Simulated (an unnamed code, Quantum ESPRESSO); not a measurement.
# The work function of Pt(111), 5 layers, level by level, part 2 of 6

Aim: the work function of each face of Pt(111), 5 layers, and how it moves with functional, pseudopotentials and boundary condition.

Quantum ESPRESSO 7.5; plane-wave DFT, PBE, GBRV ultrasoft pseudopotentials; geometry and cross-check by the unnamed code with PAW datasets.

So far. Step 2 (Relaxation with the unnamed code): The relaxation lowers the energy by 11 meV an atom. Held were the atoms numbered 3; the forces quoted are those on the free ones.

## Step 3: Ground state

The work function is the vacuum level less the Fermi level, so the run needs a vacuum wide enough for a flat potential.

Level of this step: plane-wave DFT, PBE, GBRV ultrasoft pseudopotentials (Quantum ESPRESSO 7.5).

scf.in

```
&control
  prefix = 'scf'
  outdir = './out'
  pseudo_dir = './pseudo'
  calculation = 'scf'
  tprnfor = .true.
/
&system
  ibrav = 0
  nat = 5
  ntyp = 1
  ecutwfc = 40
  ecutrho = 200
  occupations = 'smearing'
  smearing = 'mv'
  degauss = 0.02
/
&electrons
  conv_thr = 1e-07
  mixing_beta = 0.4
  electron_maxstep = 120
  mixing_mode = 'local-TF'
/
ATOMIC_SPECIES
  Pt  195.0840  pt_pbe_v1.4.uspp.F.UPF
CELL_PARAMETERS angstrom
  2.77185858225975 0.00000000002887 0.00000000000000
  1.38592929110487 2.40049994794929 0.00000000000000
  0.00000000000000 0.00000000000000 25.05285222090000
ATOMIC_POSITIONS crystal
  Pt  0.666666666667 0.666666666667 0.314092404778
  Pt  0.000000000000 -0.000000000000 0.407658764096
  Pt  0.333333333333 0.333333333333 0.500000000000
  Pt  0.666666666667 0.666666666667 0.592341264546
  Pt  -0.000000000000 0.000000000000 0.685907670276
K_POINTS automatic
  12 12 1 0 0 0
```

Launch:

```console
OMP_NUM_THREADS=1 mpirun -n 4 pw.x -nk 4 -in scf.in > scf.out
```

Log:

```text
Program PWSCF v.7.5 starts
[citation notice left out]

     Parallel version (MPI & OpenMP), running on       4 processor cores
     Number of MPI processes:                 4
     Threads/MPI process:                     1

     MPI processes distributed on     1 nodes
[...]
Current dimensions of program PWSCF are:
     Max number of different atomic species (ntypx) = 10
     Max number of k-points (npk) =  40000
     Max angular momentum in pseudopotentials (lmaxx) =  4
     Message from routine setup:
     using ibrav=0 with symmetry is DISCOURAGED, use correct ibrav instead

     K-points division:     npool     =       4
     Subspace diagonalization in iterative solution of the eigenvalue problem:
     a serial algorithm will be used

     G-vector sticks info
     --------------------
     sticks:   dense  smooth     PW     G-vecs:    dense   smooth      PW
     Sum         379     301     97                53811    38531    7129

     Using Slab Decomposition

     bravais-lattice index     =            0
     lattice parameter (alat)  =       5.2381  a.u.
     unit-cell volume          =    1124.9327 (a.u.)^3
     number of atoms/cell      =            5
     number of atomic types    =            1
     number of electrons       =        80.00
     number of Kohn-Sham states=           48
     kinetic-energy cutoff     =      40.0000  Ry
     charge density cutoff     =     200.0000  Ry
     scf convergence threshold =      1.0E-07
     mixing beta               =       0.4000
     number of iterations used =            8  local-TF  mixing
     Exchange-correlation=  SLA  PW   PBX  PBC
                           (   1   4   3   4   0   0   0)

     celldm(1)=   5.238054  celldm(2)=   0.000000  celldm(3)=   0.000000
     celldm(4)=   0.000000  celldm(5)=   0.000000  celldm(6)=   0.000000

     crystal axes: (cart. coord. in units of alat)
               a(1) = (   1.000000   0.000000   0.000000 )
               a(2) = (   0.500000   0.866025   0.000000 )
               a(3) = (   0.000000   0.000000   9.038287 )

     reciprocal axes: (cart. coord. in units 2 pi/alat)
               b(1) = (  1.000000 -0.577350  0.000000 )
               b(2) = ( -0.000000  1.154701  0.000000 )
               b(3) = (  0.000000  0.000000  0.110640 )

     PseudoPot. # 1 for Pt read from file:
     ./pseudo/pt_pbe_v1.4.uspp.F.UPF
     Pseudo is Ultrasoft + core correction, Zval = 16.0
     Generated by new atomic code, or converted to UPF format
     Using radial grid of  985 points,  6 beta functions with:
                l(1) =   0
                l(2) =   0
                l(3) =   1
                l(4) =   1
                l(5) =   2
                l(6) =   2
     Q(r) pseudized with  8 coefficients,  rinner =    1.300   1.300   1.300
                                                       1.300   1.300

     atomic species   valence    mass     pseudopotential
     Pt               16.00   195.08400     Pt( 1.00)

     12 Sym. Ops., with inversion, found ( 6 have fractional translation)

   Cartesian axes

     site n.     atom                  positions (alat units)
         1        Pt     tau(   1) = (   1.0000000   0.5773503   2.8388572  )
         2        Pt     tau(   2) = (   0.0000000   0.0000000   3.6845367  )
         3        Pt     tau(   3) = (   0.5000000   0.2886751   4.5191433  )
         4        Pt     tau(   4) = (   1.0000000   0.5773503   5.3537501  )
         5        Pt     tau(   5) = (   0.0000000   0.0000000   6.1994301  )

     number of k points=    19  Marzari-Vanderbilt smearing, width (Ry)=  0.0200
                       cart. coord. in units 2pi/alat
        k(    1) = (   0.0000000   0.0000000   0.0000000), wk =   0.0138889
        k(    2) = (  -0.0000000   0.0962250   0.0000000), wk =   0.0833333
        k(    3) = (  -0.0000000   0.1924501   0.0000000), wk =   0.0833333
        k(    4) = (  -0.0000000   0.2886751   0.0000000), wk =   0.0833333
        k(    5) = (  -0.0000000   0.3849002   0.0000000), wk =   0.0833333
        k(    6) = (  -0.0000000   0.4811252   0.0000000), wk =   0.0833333
        k(    7) = (   0.0000000  -0.5773503   0.0000000), wk =   0.0416667
        k(    8) = (   0.0833333   0.1443376   0.0000000), wk =   0.0833333
        k(    9) = (   0.0833333   0.2405626   0.0000000), wk =   0.1666667
        k(   10) = (   0.0833333   0.3367877   0.0000000), wk =   0.1666667
[...]
k(   19) = (   0.3333333  -0.5773503   0.0000000), wk =   0.0277778

     Dense  grid:    53811 G-vectors     FFT dimensions: (  24,  24, 216)

     Smooth grid:    38531 G-vectors     FFT dimensions: (  24,  24, 192)

     Initial potential from superposition of free atoms

     starting charge      77.4999, renormalised to      80.0000

     negative rho (up, down):  9.323E-01 0.000E+00
     Starting wfcs are   60 randomized atomic wfcs

     Self-consistent Calculation

     iteration #  1     ecut=    40.00 Ry     beta= 0.40
     Davidson diagonalization with overlap
     ethr =  1.00E-02,  avg # of iterations =  5.5

     negative rho (up, down):  8.798E-01 0.000E+00

     total energy              =   -1053.59406264 Ry
     estimated scf accuracy    <      12.20655687 Ry

     iteration #  2     ecut=    40.00 Ry     beta= 0.40
[...]
negative rho (up, down):  8.584E-01 0.000E+00

[...]
total energy              =   -1053.29550821 Ry
     estimated scf accuracy    <       1.88462980 Ry

     iteration #  3     ecut=    40.00 Ry     beta= 0.40
[...]
negative rho (up, down):  8.619E-01 0.000E+00

[...]
total energy              =   -1053.35109450 Ry
     estimated scf accuracy    <       0.20911808 Ry

     iteration #  4     ecut=    40.00 Ry     beta= 0.40
[...]
negative rho (up, down):  8.712E-01 0.000E+00

[...]
total energy              =   -1053.38718031 Ry
     estimated scf accuracy    <       0.00596770 Ry

     iteration #  5     ecut=    40.00 Ry     beta= 0.40
[...]
negative rho (up, down):  8.859E-01 0.000E+00

[...]
total energy              =   -1053.38699990 Ry
     estimated scf accuracy    <       0.00238195 Ry

     iteration #  6     ecut=    40.00 Ry     beta= 0.40
[...]
negative rho (up, down):  8.878E-01 0.000E+00

[...]
total energy              =   -1053.38689945 Ry
     estimated scf accuracy    <       0.00126370 Ry

     iteration #  7     ecut=    40.00 Ry     beta= 0.40
[...]
negative rho (up, down):  8.872E-01 0.000E+00

[...]
total energy              =   -1053.38685042 Ry
     estimated scf accuracy    <       0.00104773 Ry

     iteration #  8     ecut=    40.00 Ry     beta= 0.40
[...]
negative rho (up, down):  8.830E-01 0.000E+00

[...]
total energy              =   -1053.38655201 Ry
     estimated scf accuracy    <       0.00097080 Ry

     iteration #  9     ecut=    40.00 Ry     beta= 0.40
[...]
negative rho (up, down):  8.822E-01 0.000E+00

[...]
total energy              =   -1053.38649066 Ry
     estimated scf accuracy    <       0.00057437 Ry

     iteration # 10     ecut=    40.00 Ry     beta= 0.40
[...]
negative rho (up, down):  8.704E-01 0.000E+00

[...]
total energy              =   -1053.38578141 Ry
     estimated scf accuracy    <       0.00049799 Ry

     iteration # 11     ecut=    40.00 Ry     beta= 0.40
[...]
negative rho (up, down):  8.706E-01 0.000E+00

[...]
total energy              =   -1053.38582501 Ry
     estimated scf accuracy    <       0.00002893 Ry

     iteration # 12     ecut=    40.00 Ry     beta= 0.40
[...]
negative rho (up, down):  8.706E-01 0.000E+00

[...]
total energy              =   -1053.38582335 Ry
     estimated scf accuracy    <       0.00000589 Ry

     iteration # 13     ecut=    40.00 Ry     beta= 0.40
[...]
negative rho (up, down):  8.710E-01 0.000E+00

[...]
total energy              =   -1053.38582299 Ry
     estimated scf accuracy    <       0.00000190 Ry

     iteration # 14     ecut=    40.00 Ry     beta= 0.40
[...]
negative rho (up, down):  8.708E-01 0.000E+00

[...]
total energy              =   -1053.38582324 Ry
     estimated scf accuracy    <       0.00000026 Ry

     iteration # 15     ecut=    40.00 Ry     beta= 0.40
[...]
negative rho (up, down):  8.707E-01 0.000E+00

[...]
End of self-consistent calculation

          k = 0.0000 0.0000 0.0000 (  4751 PWs)   bands (ev):

   -45.8910 -45.6888 -45.6302 -45.6302 -45.5871 -45.5261 -45.5261 -45.5223
   -45.5223 -45.0995 -45.0995 -45.0994 -45.0994 -44.9661 -44.9655  -2.6147
    -1.6245  -0.6296   0.0251   0.0520   3.0348   3.1534   3.3833   3.3833
     3.5306   3.5306   3.6071   3.6426   3.6426   4.0852   4.0852   4.0956
     4.0956   4.6204   5.4261   5.4261   5.6827   5.6827   6.1613   6.1613
     6.7322   6.7322   6.8210   6.9784   6.9784   7.4628  12.0069  12.4796

          k =-0.0000 0.0962 0.0000 (  4823 PWs)   bands (ev):

   -45.8845 -45.6952 -45.6450 -45.6367 -45.5917 -45.5478 -45.5456 -45.5322
   -45.5280 -45.1237 -45.1236 -45.1055 -45.1054 -44.9635 -44.9630  -2.3684
    -1.3832  -0.3856   0.2576   0.2970   2.9362   2.9997   3.2337   3.4553
     3.5346   3.5631   3.6339   3.6706   3.8239   3.9471   4.0263   4.2439
     4.2713   4.2979   5.2480   5.2882   5.6886   5.6944   5.8951   6.0955
     6.1522   6.6358   6.7277   6.9872   7.7943   8.6204  12.1743  12.6654

          k =-0.0000 0.1925 0.0000 (  4827 PWs)   bands (ev):

   -45.8673 -45.7427 -45.6556 -45.6542 -45.6268 -45.6149 -45.5760 -45.5488
   -45.5435 -45.1891 -45.1889 -45.1218 -45.1217 -44.9565 -44.9562  -1.6799
    -0.7300   0.2503   0.8474   0.9369   2.4774   2.7751   2.8862   3.1503
     3.3727   3.5629   3.7297   3.8310   3.9842   4.0603   4.0823   4.3419
     4.6147   4.7634   4.8262   5.1731   5.1823   5.4324   5.6570   6.1235
     6.1245   6.7090   7.0070   7.2685   8.8118  10.1432  12.6545  13.2206

          k =-0.0000 0.2887 0.0000 (  4815 PWs)   bands (ev):

   -45.8492 -45.8278 -45.7078 -45.7002 -45.6779 -45.6459 -45.5877 -45.5713
   -45.5646 -45.2769 -45.2767 -45.1440 -45.1439 -44.9472 -44.9471  -0.7416
     0.0538   0.8152   1.2993   1.5542   1.9063   2.4572   2.7757   2.8913
     3.2766   3.5214   3.7075   3.9482   4.1018   4.3079   4.3726   4.6765
     4.8967   4.9983   5.1215   5.4382   5.4866   5.6855   5.8854   6.1484
     6.4695   6.6777   7.0273   7.9280   9.7124  11.6719  13.3961  14.0635

          k =-0.0000 0.3849 0.0000 (  4819 PWs)   bands (ev):

   -45.9161 -45.8586 -45.7979 -45.7426 -45.7015 -45.6395 -45.5986 -45.5937
   -45.5857 -45.3625 -45.3622 -45.1661 -45.1660 -44.9382 -44.9380  -0.0051
     0.4938   0.8213   1.2100   1.4405   1.5525   2.0449   2.7613   3.1188
     3.4794   3.6208   3.8576   3.9348   4.5497   4.6654   5.0283   5.1195
     5.4119   5.8886   5.9080   5.9731   6.1483   6.3851   6.5615   6.6164
     6.7552   6.9011   7.0680   8.6238  10.5539  13.0105  14.4233  15.1563

          k =-0.0000 0.4811 0.0000 (  4823 PWs)   bands (ev):

   -45.9803 -45.8994 -45.8632 -45.7354 -45.7187 -45.6402 -45.6101 -45.6081
   -45.6011 -45.4230 -45.4223 -45.1822 -45.1821 -44.9316 -44.9315   0.1945
     0.4451   0.7722   0.9382   1.2238   1.3831   1.7728   2.6377   3.1043
     3.2156   3.7736   4.0565   4.3624   4.5674   5.3494   5.4723   5.9223
     6.3344   6.5236   6.8047   6.8427   6.9349   7.0216   7.1368   7.3995
     7.4264   7.6257   7.8200   9.5188  11.4888  13.0288  13.7307  14.4609

[...]
the Fermi energy is     7.0033 ev

!    total energy              =   -1053.38582328 Ry
     estimated scf accuracy    <       0.00000001 Ry
     smearing contrib. (-TS)   =      -0.00157942 Ry
     internal energy E=F+TS    =   -1053.38424386 Ry

     The total energy is F=E-TS. E is the sum of the following terms:
     one-electron contribution =   -7959.51396003 Ry
     hartree contribution      =    4007.73254831 Ry
     xc contribution           =    -284.31999512 Ry
     ewald contribution        =    3182.71716298 Ry

     convergence has been achieved in  15 iterations

     negative rho (up, down):  8.707E-01 0.000E+00

     Forces acting on atoms (cartesian axes, Ry/au):

     atom    1 type  1   force =     0.00000000    0.00000000    0.00186893
     atom    2 type  1   force =     0.00000000    0.00000000    0.00073836
     atom    3 type  1   force =     0.00000000    0.00000000    0.00000000
     atom    4 type  1   force =     0.00000000    0.00000000   -0.00073836
     atom    5 type  1   force =    -0.00000000    0.00000000   -0.00186893

     Total force =     0.002842     Total SCF correction =     0.000725
     SCF correction compared to forces is large: reduce conv_thr to get better values

[...]
=------------------------------------------------------------------------------=
   JOB DONE.
=------------------------------------------------------------------------------=
```

This step gave:

| Property | Result |
| --- | --- |
| free energy | -14332.0443 eV |
| Fermi energy | 7.003 eV |

The run needed 15 iterations to bring the estimated error under 1e-07 Ry; the largest force on any atom, held or free, is 0.05 eV/Å.

## Step 4: Electrostatic potential

The vacuum level is read from the electrostatic potential (plot_num = 11), averaged over planes.

pot.in

```
&inputpp
  prefix = 'scf'
  outdir = './out'
  filplot = 'pot.dat'
  plot_num = 11
/
```

Launch:

```console
OMP_NUM_THREADS=1 mpirun -n 4 pp.x -in pot.in > pot.out
```

Log:

```text
[banner, memory and clock lines left out]
Program POST-PROC v.7.5 starts

          URL

     ./out/scf.save/

     IMPORTANT: XC functional enforced from input :
     Exchange-correlation= PBE
                           (   1   4   3   4   0   0   0)
     Any further DFT definition will be discarded
     Please, verify this is what you really want

     negative rho (up, down):  8.707E-01 0.000E+00

     Calling punch_plot, plot_num =  11
     Writing data to file  pot.dat
     Message from routine chdens:
     namelist plot not found or invalid, exiting
```

This step gave:

```
work function of the upper face                                       : 5.738 eV
slope of the potential above                                          : 1.63e-4 eV/Å
upper vacuum line continued to the top atoms, over the Fermi level    : 5.738 eV
work function of the lower face                                       : 5.738 eV
slope of the potential below                                          : -1.59e-4 eV/Å
lower vacuum line continued to the bottom atoms, over the Fermi level : 5.737 eV
```

The potential energy, planar mean oscillates, so the rows of the table below give means over windows of 2.32 Å about each position, cut where the curve ends. Its maxima inside the range that stand out by 2 % of the span (Å: eV): 9.0: 0.489, 11.4: -0.0286, 13.7: -0.0282, 16.0: 0.490. Its minima: 7.9: -25.0, 10.2: -25.3, 12.5: -25.4, 14.8: -25.3, 17.2: -25.0.

Electrostatic potential energy of an electron; zero at the Fermi level. Table of potential energy, planar mean by z; means over each step:

z (Å), potential energy, planar mean (eV) and a bar from the least value:
```
     1.16        5.7 ##############################
     3.48        5.7 ##############################
     5.80        4.8 ############################
     8.12      -11.4 #
    10.44      -11.9 
    12.76      -12.0 
    15.08      -11.8 
    17.40      -10.9 ##
    19.72        5.5 ##############################
    22.04        5.7 ##############################
    24.36        5.7 ##############################
```

Electrostatic potential energy in the ca plane at fractional y = 0.000, with atoms of Pt within 0.2 Å of it. With pseudopotentials it is smooth inside the atoms' cores, unlike the true potential.

Values in eV, 5 rows by 16 columns, each cell a mean:
```
  5   0   0 -35 -65  -4  -1   2   0   0 -30 -68  -2   5   6   6
  3 -10  -5  -6 -14  -1 -13  -2 -10  -6  -5 -15   3   6   6   6
  3 -17  -9   0  -2  -1 -22  -4 -16 -11   0  -2   4   6   6   6
  4  -5  -2 -15 -33  -2  -7   0  -5  -3 -13 -35   1   5   6   6
  5   2   1 -43 -74  -5   1   3   1   1 -38 -77  -4   5   6   6
```
Columns run along c (16.0 Å, from fractional 0.25 to 0.89 of the cell; values clipped at the 3rd and 97th percentile), rows up along a (2.8 Å). Atoms in or near the plane, at fractional coordinates: Pt at (0.41, 0.00), Pt at (0.69, 0.00).

The vacuum is flat to 0.2 meV/Å, so its level is well defined. Inside the slab the curve depends on the local part of the pseudopotentials; only the vacuum level has a meaning of its own.

## Step 5: Planar and running averages

average.x takes the planar mean and smooths it over a window of one repeat.

avg.in

```
1
pot.dat
1.0
443
3
4.2768528360
```

Launch:

```console
OMP_NUM_THREADS=1 average.x < avg.in > avg.out
```

Log:

```text
[banner, memory and clock lines left out]
Program AVERAGE v.7.5 starts

          URL

     Reading header from file  pot.dat
     Reading data from file  pot.dat
     Output written to file avg.dat

[...]
```

Numbers from this step:

- average.x's running mean inside the slab, on the run's own zero: -4.967 eV
- mean potential by an exact Fourier window inside the slab, on the run's own zero: -4.959 eV

The potential energy (planar mean) oscillates, so the rows of the table below give means over windows of 2.32 Å about each position, cut where the curve ends. Its maxima inside the range that stand out by 2 % of the span (Å: eV): 9.0: 0.487, 11.4: -0.0286, 13.6: -0.0921, 16.1: 0.475. Its minima: 7.9: -24.9, 10.2: -25.3, 12.6: -25.3, 14.9: -25.3, 17.2: -25.0.

Electrostatic potential energy of an electron; zero at the Fermi level; window 2.2632 Å. The potential energy by z; means over each step:

```csv
z (Å),planar mean (eV),running mean (eV)
1.16,5.74,5.74
3.48,5.74,5.73
5.80,4.85,3.04
8.12,-11.4,-10.7
10.44,-11.9,-11.8
12.76,-12.0,-12.0
15.08,-11.8,-11.7
17.40,-10.9,-9.13
19.72,5.50,4.81
22.04,5.74,5.74
24.36,5.74,5.74
```

Where the running mean is not flat inside, average.x's window, rounded to the grid, doesn't match the spacings there.

(Continued in part 3 of 6.)

[Logs are printed without paths, hosts, clocks, repeated set-up lines and the standing remarks that a program may print on its own settings, such as how far it seeks lower states.]

[Hosts, paths, dates, database ids (printed as entryN), source tags and the programs' standing remarks are cut or masked in the printed files.]

[Maps of the electrostatic potential energy from the unnamed code leave out the sawtooth potential of an applied field or a dipole correction, so their vacuum need not be flat; planar profiles and work functions include it.]
